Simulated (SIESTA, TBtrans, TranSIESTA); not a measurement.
**9 atomic layers of Si(001), Si-terminated, between Al(100) leads (relaxed at zero bias, lead layers held): electron transport**

Wanted: T(E) and the current-voltage curve of 9 atomic layers of Si(001), Si-terminated, between Al(100) leads (relaxed at zero bias, lead layers held). The current runs along the third cell vector; the first and last atoms are layers of the leads.

Calculated with SIESTA 5.4.2, TranSIESTA 5.4.2 and TBtrans 5.4.2; LDA, numerical atomic orbitals (DZP), PseudoDojo norm-conserving files converted to PSML; Green functions with half-infinite leads, in the first sound run; inputs show where later runs differ.

## 1. The structure

The cell holds 35 atoms: 26 Al and 9 Si. Cell: a = 4.040 Å, b = 4.040 Å, c = 37.334 Å, α = 90.0°, β = 90.0°, γ = 90.0°. Regions: left electrode layer, 8 atoms (8 Al); scattering region, 19 atoms (10 Al and 9 Si); right electrode layer, 8 atoms (8 Al). The structure's axis is c.

## 2. Relaxing the channel

Contact distances set the coupling to the leads, so they are relaxed before any transport step; the lead layers are held so that they stay copies of the electrode cell.

RELAX.fdf reads:

```
SystemLabel RELAX
NumberOfAtoms 35
NumberOfSpecies 2
%block ChemicalSpeciesLabel
  1 13 Al
  2 14 Si
%endblock ChemicalSpeciesLabel
LatticeConstant 1.0 Ang
%block LatticeVectors
  4.040000 0.000000 0.000000
  0.000000 4.040000 0.000000
  0.000000 0.000000 37.333827
%endblock LatticeVectors
AtomicCoordinatesFormat Ang
%block AtomicCoordinatesAndAtomicSpecies
  0.000000 0.000000 1.010000 1
  2.020000 2.020000 1.010000 1
  2.020000 0.000000 3.030000 1
  0.000000 2.020000 3.030000 1
  0.000000 0.000000 5.050000 1
  2.020000 2.020000 5.050000 1
  2.020000 0.000000 7.070000 1
  0.000000 2.020000 7.070000 1
  0.000000 0.000000 9.090000 1
  2.020000 2.020000 9.090000 1
  2.020000 0.000000 11.110000 1
  0.000000 2.020000 11.110000 1
  0.000000 0.000000 12.405994 2
  2.020000 0.000000 13.718724 2
  2.020000 2.020000 15.031454 2
  0.000000 2.020000 16.344183 2
  0.000000 0.000000 17.656913 2
  2.020000 0.000000 18.969643 2
  2.020000 2.020000 20.282373 2
  0.000000 2.020000 21.595103 2
  0.000000 0.000000 22.907833 2
  2.020000 0.000000 24.203827 1
  0.000000 2.020000 24.203827 1
  0.000000 0.000000 26.223827 1
  2.020000 2.020000 26.223827 1
  2.020000 0.000000 28.243827 1
  0.000000 2.020000 28.243827 1
  0.000000 0.000000 30.263827 1
  2.020000 2.020000 30.263827 1
  2.020000 0.000000 32.283827 1
  0.000000 2.020000 32.283827 1
  0.000000 0.000000 34.303827 1
  2.020000 2.020000 34.303827 1
  2.020000 0.000000 36.323827 1
  0.000000 2.020000 36.323827 1
%endblock AtomicCoordinatesAndAtomicSpecies
XC.Functional LDA
XC.Authors PW92
PAO.BasisSize DZP
PAO.EnergyShift 0.01 Ry
PAO.SplitNorm 0.15
Mesh.Cutoff 250 Ry
ElectronicTemperature 800 K
Spin non-polarized
MaxSCFIterations 100
SCF.MustConverge false
SCF.DM.Tolerance 0.0002
SCF.H.Tolerance 0.002 eV
SCF.Mixer.Method Pulay
SCF.Mixer.Weight 0.05
SCF.Mixer.History 10
WriteMullikenPop 1
%block kgrid.MonkhorstPack
  6 0 0 0.0
  0 6 0 0.0
  0 0 2 0.0
%endblock kgrid.MonkhorstPack
Diag.ParallelOverK true
MD.TypeOfRun Broyden
MD.Steps 40
MD.MaxForceTol 0.05 eV/Ang
MD.MaxDispl 0.15 Ang
Geometry.Must.Converge false
WriteForces true
WriteMDXmol true
%block Geometry.Constraints
  atom [1 -- 8]
  atom [28 -- 35]
%endblock Geometry.Constraints
```

Command:

```
$ OMP_NUM_THREADS=1 mpirun -n 4 siesta RELAX.fdf > relax.out
```

Log:

```text
[set-up: chosen lines alone; mixer, timer, moment and ruler lines and repeats of a warning are left out throughout]
                           *  WELCOME TO SIESTA  *
reinit: Reading from file RELAX.fdf
reinit: System Label: RELAX
%block PAO.Basis                 # Define Basis set
# WARNING: This information might be incomplete!
Al                    2                    # Species label, number of l-shells
 n=3   0   2                         # n, l, Nzeta
   6.130      4.449
   1.000      1.000
 n=3   1   2 P   1                   # n, l, Nzeta, Polarization, NzetaPol
   7.953      5.877
   1.000      1.000
Si                    2                    # Species label, number of l-shells
 n=3   0   2                         # n, l, Nzeta
   5.403      3.854
   1.000      1.000
 n=3   1   2 P   1                   # n, l, Nzeta, Polarization, NzetaPol
   6.844      4.962
   1.000      1.000
%endblock PAO.Basis
siesta: System type = bulk
initatomlists: Number of atoms, orbitals, and projectors:     35   455   630
redata: Spin configuration                          = none
redata: Mesh Cutoff                                 =   250.0000 Ry
redata: Max. number of SCF Iter                     =      100
Total number of electrons:   114.000000
siesta: k-grid: Number of k-points = 46
  [ 1 -- 8 ]
  [ 28 -- 35 ]
                        Begin Broyden opt. move =      0
Attempting to read DM from file... Failed...
InitMesh: MESH = 40 x 40 x 360 = 576000
InitMesh: Mesh cutoff (required, used) =   250.000   256.982 Ry
[...]
iscf     Eharris(eV)        E_KS(eV)     FreeEng(eV)     dDmax    Ef(eV) dHmax(eV)
   scf:    1    -2607.527971    -2703.410980    -2703.571453  1.743399 -4.766136 16.600568
   scf:    2    -2355.987447    -2605.823448    -2606.019503  0.038162 -4.661290 67.822216
   scf:    3    -2695.952979    -2708.814821    -2708.986598  0.027302 -4.713164  5.092381
   scf:    4    -2709.483220    -2709.296171    -2709.470049  0.005014 -4.707342  1.206678
   scf:    5    -2709.361515    -2709.365488    -2709.541583  0.005447 -4.699816  0.830409
   scf:    6    -2709.276935    -2709.377201    -2709.551306  0.007856 -4.705602  1.573346
   scf:    7    -2709.443950    -2709.414968    -2709.589799  0.001830 -4.704028  1.008292
   scf:    8    -2709.057104    -2709.348435    -2709.527236  0.007802 -4.696038  2.244606
   scf:    9    -2709.143290    -2709.407424    -2709.582236  0.004883 -4.708405  1.780182
   scf:   10    -2709.458965    -2709.435574    -2709.611207  0.005525 -4.707493  1.263485
   scf:   11    -2709.234832    -2709.419883    -2709.598649  0.002630 -4.701163  1.598413
   scf:   12    -2709.489001    -2709.468356    -2709.646210  0.004537 -4.707572  0.428599
[... 128 or more further cycles, with the geometry moves between them ...]
   scf:    2   201229.695065    65111.081696    65110.885913  2.971858 -7.165498**********
   scf:    3    -3100.885432    -2710.483849    -2710.664062  2.968442 -4.723875  1.594739
   scf:    4    -2710.549180    -2710.523485    -2710.703341  0.000897 -4.725281  1.318539
   scf:    5    -2710.515077    -2710.530693    -2710.710746  0.000688 -4.725205  1.356499
   scf:    6    -2710.583486    -2710.570085    -2710.749555  0.001043 -4.727688  0.261926
   scf:    7    -2710.572734    -2710.571810    -2710.751209  0.000248 -4.728081  0.122342
   scf:    8    -2710.572297    -2710.572204    -2710.751556  0.000156 -4.728423  0.040746
   scf:    9    -2710.572275    -2710.572265    -2710.751654  0.000177 -4.728406  0.010967
mix: Pulay -- inversion failed, > SVD [rank/size] 3 / 8
   scf:   10    -2710.572267    -2710.572266    -2710.751658  0.000017 -4.728417  0.008012
   scf:   11    -2710.572266    -2710.572266    -2710.751661  0.000014 -4.728431  0.006080
   scf:   12    -2710.572255    -2710.572262    -2710.751667  0.000071 -4.728530  0.002907
   scf:   13    -2710.572257    -2710.572260    -2710.751667  0.000013 -4.728562  0.000752
SCF Convergence by DM+H criterion
max |DM_out - DM_in|         :     0.0000126582
max |H_out - H_in|      (eV) :     0.0007523292
SCF cycle converged after 13 iterations
[...]
siesta: E_KS(eV) =            -2710.5723
[...]
Max    0.046928    constrained
[...]
outcoor: Relaxed atomic coordinates (Ang):
[...]
siesta: Final energy (eV):
siesta:  Band Struct. =   -1079.363321
siesta:       Kinetic =     978.734339
siesta:       Hartree =     110.318174
siesta:         Edftu =       0.000000
siesta:       Eso     =       0.000000
siesta:    Ext. field =       0.000000
siesta:         Exch. =    -986.188115
siesta:         Corr. =    -179.415482
siesta:     Bulk bias =       0.000000
siesta:   Exch.-corr. =   -1165.603597
siesta:  Ion-electron =   -1111.999066
siesta:       Ion-ion =   -1522.022109
siesta:       Ekinion =       0.000000
siesta: D3 dispersion =       0.000000
siesta:         Total =   -2710.572260
siesta:         Fermi =      -4.728562
[...]
WARNING: BASIS_ENTHALPY and BASIS_HARRIS_ENTHALPY files are deprecated. They will be removed in future releases.
[...]
Job completed
Job completed
```

Elapsed: 40 min, on 4 MPI ranks of Intel Xeon Platinum 8259CL at 2.50GHz (Skylake/Cascade Lake), shared host; peak memory 1.7 GiB.

Step by step:

```
step  energy less that of the first step (eV)
   1                                   0.0000
   2                                  -0.3985
   3                                  -0.9484
   4                                  -1.0372
   5                                  -1.0647
   6                                  -1.0922
   7                                  -1.0917
   8                                  -1.0987
```

The atoms that moved most (Å):

```
atom     dx     dy      dz  length
Al23  0.000  0.000   0.231   0.231
Al11  0.000  0.000  -0.223   0.223
Si13  0.000  0.000   0.181   0.181
Si21  0.000  0.000  -0.176   0.176
Si14  0.000  0.000   0.168   0.168
Si20  0.000  0.000  -0.166   0.166
Al24  0.000  0.000   0.162   0.162
 Al9  0.000  0.000  -0.139   0.139
```

Final coordinates:

```xyz
35
Lattice="4.0400 0.0000 0.0000 0.0000 4.0400 0.0000 0.0000 0.0000 37.3338" Properties=species:S:1:pos:R:3 pbc="T T T"
Al    0.0000    0.0000    1.0100
Al    2.0200    2.0200    1.0100
Al    2.0200    0.0000    3.0300
Al    0.0000    2.0200    3.0300
Al    0.0000    0.0000    5.0500
Al    2.0200    2.0200    5.0500
Al    2.0200    0.0000    7.0700
Al    0.0000    2.0200    7.0700
Al    0.0000    0.0000    8.9507
Al    2.0200    2.0200    9.0630
Al    2.0200    0.0000   10.8872
Al    0.0000    2.0200   11.0296
Si    0.0000    0.0000   12.5870
Si    2.0200    0.0000   13.8864
Si    2.0200    2.0200   15.1344
Si    0.0000    2.0200   16.3928
Si    0.0000    0.0000   17.6571
Si    2.0200    0.0000   18.9214
Si    2.0200    2.0200   20.1803
Si    0.0000    2.0200   21.4294
Si    0.0000    0.0000   22.7314
Al    2.0200    0.0000   24.2913
Al    0.0000    2.0200   24.4344
Al    0.0000    0.0000   26.3856
Al    2.0200    2.0200   26.2678
Al    2.0200    0.0000   28.3031
Al    0.0000    2.0200   28.2820
Al    0.0000    0.0000   30.2638
Al    2.0200    2.0200   30.2638
Al    2.0200    0.0000   32.2838
Al    0.0000    2.0200   32.2838
Al    0.0000    0.0000   34.3038
Al    2.0200    2.0200   34.3038
Al    2.0200    0.0000   36.3238
Al    0.0000    2.0200   36.3238
```

This step gave:

| Item | Value |
| --- | --- |
| free energy | -2710.7517 eV |
| Fermi energy | -4.729 eV |
| orbitals | 455 |
| largest force component on a free atom | 0.04693 eV/Å |
| geometry steps | 9 |

The path lists 8 of the run's 9 geometries; the energy of the last one is missing from the table. From the first geometry to the last the energy changes by -1.10 eV.

## 3. One principal layer of the lead

This step: LDA, numerical atomic orbitals (DZP), PseudoDojo norm-conserving files converted to PSML; periodic bulk run (SIESTA 5.4.2).

System of this step: principal layer of the lead. The cell holds 8 atoms: 8 Al. Cell: a = 4.040 Å, b = 4.040 Å, c = 8.080 Å, α = 90.0°, β = 90.0°, γ = 90.0°. The structure's axis is c.

The half-infinite leads enter through self-energies, which come from the Hamiltonian of one bulk principal layer. This run also gives the lead's Fermi level, to which the junction is matched.

ELEC.fdf reads:

```
SystemLabel ELEC
NumberOfAtoms 8
NumberOfSpecies 2
%block ChemicalSpeciesLabel
  1 13 Al
  2 14 Si
%endblock ChemicalSpeciesLabel
LatticeConstant 1.0 Ang
%block LatticeVectors
  4.040000 0.000000 0.000000
  0.000000 4.040000 0.000000
  0.000000 0.000000 8.080000
%endblock LatticeVectors
AtomicCoordinatesFormat Ang
%block AtomicCoordinatesAndAtomicSpecies
  0.000000 0.000000 1.010000 1
  2.020000 2.020000 1.010000 1
  2.020000 0.000000 3.030000 1
  0.000000 2.020000 3.030000 1
  0.000000 0.000000 5.050000 1
  2.020000 2.020000 5.050000 1
  2.020000 0.000000 7.070000 1
  0.000000 2.020000 7.070000 1
%endblock AtomicCoordinatesAndAtomicSpecies
XC.Functional LDA
XC.Authors PW92
PAO.BasisSize DZP
PAO.EnergyShift 0.01 Ry
PAO.SplitNorm 0.15
Mesh.Cutoff 250 Ry
ElectronicTemperature 300 K
Spin non-polarized
MaxSCFIterations 200
SCF.MustConverge true
SCF.DM.Tolerance 0.0001
SCF.H.Tolerance 0.001 eV
SCF.Mixer.Method Pulay
SCF.Mixer.Weight 0.05
SCF.Mixer.History 10
WriteMullikenPop 1
%block kgrid.MonkhorstPack
  6 0 0 0.0
  0 6 0 0.0
  0 0 12 0.0
%endblock kgrid.MonkhorstPack
Diag.ParallelOverK true
TS.HS.Save true
TS.DE.Save true
```

Command:

```
$ OMP_NUM_THREADS=1 mpirun -n 4 siesta ELEC.fdf > main.lead.out
```

Log:

```text
[set-up: chosen lines alone; mixer, timer, moment and ruler lines and repeats of a warning are left out throughout]
                           *  WELCOME TO SIESTA  *
reinit: Reading from file ELEC.fdf
reinit: System Label: ELEC
%block PAO.Basis                 # Define Basis set
# WARNING: This information might be incomplete!
Al                    2                    # Species label, number of l-shells
 n=3   0   2                         # n, l, Nzeta
   6.130      4.449
   1.000      1.000
 n=3   1   2 P   1                   # n, l, Nzeta, Polarization, NzetaPol
   7.953      5.877
   1.000      1.000
Si                    2                    # Species label, number of l-shells
 n=3   0   2                         # n, l, Nzeta
   5.403      3.854
   1.000      1.000
 n=3   1   2 P   1                   # n, l, Nzeta, Polarization, NzetaPol
   6.844      4.962
   1.000      1.000
%endblock PAO.Basis
siesta: System type = bulk
initatomlists: Number of atoms, orbitals, and projectors:      8   104   144
redata: Spin configuration                          = none
redata: Mesh Cutoff                                 =   250.0000 Ry
redata: Max. number of SCF Iter                     =      200
Total number of electrons:    24.000000
siesta: k-grid: Number of k-points = 240
Attempting to read DM from file... Failed...
InitMesh: MESH = 40 x 40 x 80 = 128000
InitMesh: Mesh cutoff (required, used) =   250.000   270.931 Ry
[...]
iscf     Eharris(eV)        E_KS(eV)     FreeEng(eV)     dDmax    Ef(eV) dHmax(eV)
   scf:    1     -490.710593     -513.765659     -513.771937  1.650239 -4.821837  0.098477
   scf:    2     -513.768363     -513.767012     -513.773270  0.002228 -4.824258  0.093266
   scf:    3     -513.790249     -513.778956     -513.784913  0.037251 -4.868681  0.000880
   scf:    4     -513.778960     -513.778958     -513.784914  0.000148 -4.868571  0.000465
   scf:    5     -513.778966     -513.778962     -513.784914  0.000130 -4.868831  0.000016
   scf:    6     -513.778962     -513.778962     -513.784914  0.000001 -4.868839  0.000003
SCF Convergence by DM+H criterion
max |DM_out - DM_in|         :     0.0000012783
max |H_out - H_in|      (eV) :     0.0000028144
SCF cycle converged after 6 iterations
[...]
siesta: E_KS(eV) =             -513.7790
[...]
Max    0.000000    constrained
[...]
siesta: Final energy (eV):
siesta:  Band Struct. =    -222.857754
siesta:       Kinetic =     185.620396
siesta:       Hartree =       0.724260
siesta:         Edftu =       0.000000
siesta:       Eso     =       0.000000
siesta:    Ext. field =       0.000000
siesta:         Exch. =    -204.082711
siesta:         Corr. =     -37.956137
siesta:     Bulk bias =       0.000000
siesta:   Exch.-corr. =    -242.038848
siesta:  Ion-electron =    -172.629305
siesta:       Ion-ion =    -285.455465
siesta:       Ekinion =       0.000000
siesta: D3 dispersion =       0.000000
siesta:         Total =    -513.778962
siesta:         Fermi =      -4.868839
[...]
WARNING: BASIS_ENTHALPY and BASIS_HARRIS_ENTHALPY files are deprecated. They will be removed in future releases.
[...]
Mulliken Atomic Populations:
Atom #   charge [q] valence [e]  Species
     1    -0.000000    3.000000  Al
     2     0.000000    3.000000  Al
     3    -0.000000    3.000000  Al
     4     0.000000    3.000000  Al
     5    -0.000000    3.000000  Al
     6     0.000000    3.000000  Al
     7    -0.000000    3.000000  Al
     8     0.000000    3.000000  Al
--------------------
 Total    -0.000000
[...]
Job completed
Job completed
```

The job ended after 39 s (4 MPI ranks; peak memory 0.89 GiB).

This step gave:

```yaml
free_energy: -513.7849 eV
fermi_energy: -4.869 eV
orbitals: 104
largest_coupling_past_the_next_principal_layer: 0 eV
```

SIESTA lists orbital radii in bohr. The longest on the lead's atoms, 7.95 bohr, is 4.21 Å, so two such orbitals overlap up to 8.42 Å; the nearest atoms of layers two apart are 10.30 Å apart. The projectors of the pseudopotentials let the Hamiltonian reach a little farther than the overlap.

The open system couples each principal layer to its neighbours alone. The stored Hamiltonian has no element past the next layer.

(Part 1 of 4 ends here.)

[Logs are printed without paths, hosts, clocks, repeated set-up lines and the standing remarks that a program may print on its own settings, such as how far it seeks lower states.]

[Hosts, paths, dates, database ids (printed as entryN), source tags and the programs' standing remarks are cut or masked in the printed files.]

[The hand estimate by Mott's formula is printed only where it lies within 25 % of the full integral.]
